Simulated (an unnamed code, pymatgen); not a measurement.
# Powder pattern of CdCu₂S₄

```cif
data_sample
_cell_length_a 6.13772
_cell_length_b 3.56888
_cell_length_c 6.97634
_cell_angle_alpha 90.0000
_cell_angle_beta 115.1421
_cell_angle_gamma 90.0000
_space_group_name_H-M_alt 'Pm'
_space_group_IT_number 6
loop_
_space_group_symop_operation_xyz
  'x,y,z'
  'x,-y,z'
loop_
_atom_site_label
_atom_site_type_symbol
_atom_site_fract_x
_atom_site_fract_y
_atom_site_fract_z
_atom_site_occupancy
  Cd1 Cd 0.67972 0.500000 0.52650 1
  Cu1 Cu 0.03563 0.000000 0.07527 1
  Cu2 Cu 0.39105 0.500000 0.88896 1
  S1 S 0.77796 0.500000 0.91734 1
  S2 S 0.93288 0.000000 0.42423 1
  S3 S 0.28081 0.000000 0.66095 1
  S4 S 0.30365 0.500000 0.16746 1
```

A made-up structure: cell and coordinates come from a PBE relaxation of a made-up starting structure.

Q: Which lines appear with Mo Kα (mean) X-rays, λ = 0.71073 Å between 0° and 17°, and how strong are they (lines of intensity 2 or more; no thermal factor)?

```
2θ (°)   d (Å)      I     hkl
 6.451  6.3154    6.1     001
 7.334  5.5562    3.6     100
 7.431  5.4842   19.4  1 0 -1
11.429  3.5689   20.5     010
11.658  3.4990   68.2     101
11.841  3.4452   51.4  1 0 -2
12.923  3.1577   32.6     002
13.135  3.1071   12.3     011
13.301  3.0684   45.7  2 0 -1
13.593  3.0028  100.0     110
13.646  2.9913   38.5  1 1 -1
14.698  2.7781    3.5     200
14.893  2.7421   21.0  2 0 -2
16.354  2.4985   21.3     111
16.486  2.4787   55.0  1 1 -2
```

The strongest lines are 110 at 13.59°, 101 at 11.66° and 1 1 -2 at 16.49°. Calculated with pymatgen: kinematic powder X-ray diffraction, neutral independent atoms without anomalous dispersion, Lorentz-polarisation factor of an unpolarised beam without monochromator.

Intensity goes as |F|² × multiplicity × Lorentz-polarisation factor, with F = Σ f exp(−B s²) × Σ exp 2πi(hx + ky + lz) over the elements, s = sin θ/λ (f in electrons):

| hkl | s (Å⁻¹) | Cd: f·T × phase sum | Cu: f·T × phase sum | S: f·T × phase sum | abs F | m | LP | I |
| --- | --- | --- | --- | --- | --- | --- | --- | --- |
| 110 | 0.167 | 40.95 × (0.43+0.90i) | 24.79 × (1.75-0.41i) | 12.07 × (0.88+0.61i) | 79.2 | 4 | 139.8 | 100.0 |
| 010 | 0.140 | 42.51 × (-1.00) | 25.73 × (0.00) | 12.90 × (0.00) | 42.5 | 2 | 198.8 | 20.5 |
| 1 0 -1 | 0.091 | 45.26 × (0.57+0.82i) | 27.36 × (-0.03-0.26i) | 14.44 × (-0.43-0.75i) | 26.8 | 2 | 473.3 | 19.4 |

For 110, |F| is 57 % of what all atoms in phase would give; for 1 0 -1 it is 17 %.

Give the powder pattern for Cu Kα (mean) X-rays, λ = 1.54184 Å, 2θ from 2° to 35° (all lines; isotropic B of 0.57 Å² (Cd), 0.79 Å² (Cu) and 0.89 Å² (S)).

```
2θ (°)   d (Å)      I     hkl
14.023  6.3154    6.7     001
15.951  5.5562    4.0     100
16.162  5.4842   21.2  1 0 -1
24.950  3.5689   21.3     010
25.457  3.4990   70.5     101
25.861  3.4452   52.8  1 0 -2
28.262  3.1577   33.1     002
28.732  3.1071   12.5     011
29.102  3.0684   46.0  2 0 -1
29.753  3.0028  100.0     110
29.870  2.9913   38.6  1 1 -1
32.222  2.7781    3.5     200
32.657  2.7421   20.5  2 0 -2
```

The strongest lines are 110 at 29.75°, 101 at 25.46° and 1 0 -2 at 25.86°. These are simulated lines (pymatgen; kinematic powder X-ray diffraction, neutral independent atoms without anomalous dispersion, Lorentz-polarisation factor of an unpolarised beam without monochromator).

Intensity goes as |F|² × multiplicity × Lorentz-polarisation factor, with F = Σ f exp(−B s²) × Σ exp 2πi(hx + ky + lz) over the elements, s = sin θ/λ (f in electrons):

| hkl | s (Å⁻¹) | Cd: f·T × phase sum | Cu: f·T × phase sum | S: f·T × phase sum | abs F | m | LP | I |
| --- | --- | --- | --- | --- | --- | --- | --- | --- |
| 110 | 0.167 | 40.31 × (0.43+0.90i) | 24.25 × (1.75-0.41i) | 11.78 × (0.88+0.61i) | 77.7 | 4 | 27.5 | 100.0 |
| 100 | 0.090 | 45.11 × (-0.43-0.90i) | 27.22 × (0.20+0.85i) | 14.37 × (0.56+0.53i) | 11.4 | 2 | 100.9 | 4.0 |
| 010 | 0.140 | 42.04 × (-1.00) | 25.33 × (0.00) | 12.67 × (0.00) | 42.0 | 2 | 40.0 | 21.3 |

For 110, |F| is 57 % of what all atoms in phase would give; for 100 it is 7 %.

Wall times of the underlying runs (CdCu2S4), all on 4 threads of Intel Xeon Platinum 8581C at 2.10GHz (Emerald Rapids), shared host:

| program | run | level | atoms | k-mesh | cutoff | runs | wall time |
| --- | --- | --- | --- | --- | --- | --- | --- |
| pymatgen | X-ray powder pattern | – | – | – | – | 2 | 1.1 to 1.3 s each |
| unnamed code | cell relaxation | PBE, spin-polarised | 7 | 5×7×4 | 420 eV | 1 | 3.4 min |

[Logs are printed without paths, hosts, clocks, repeated set-up lines and the standing remarks that a program may print on its own settings, such as how far it seeks lower states.]

[A formula made up here can match a known compound.]
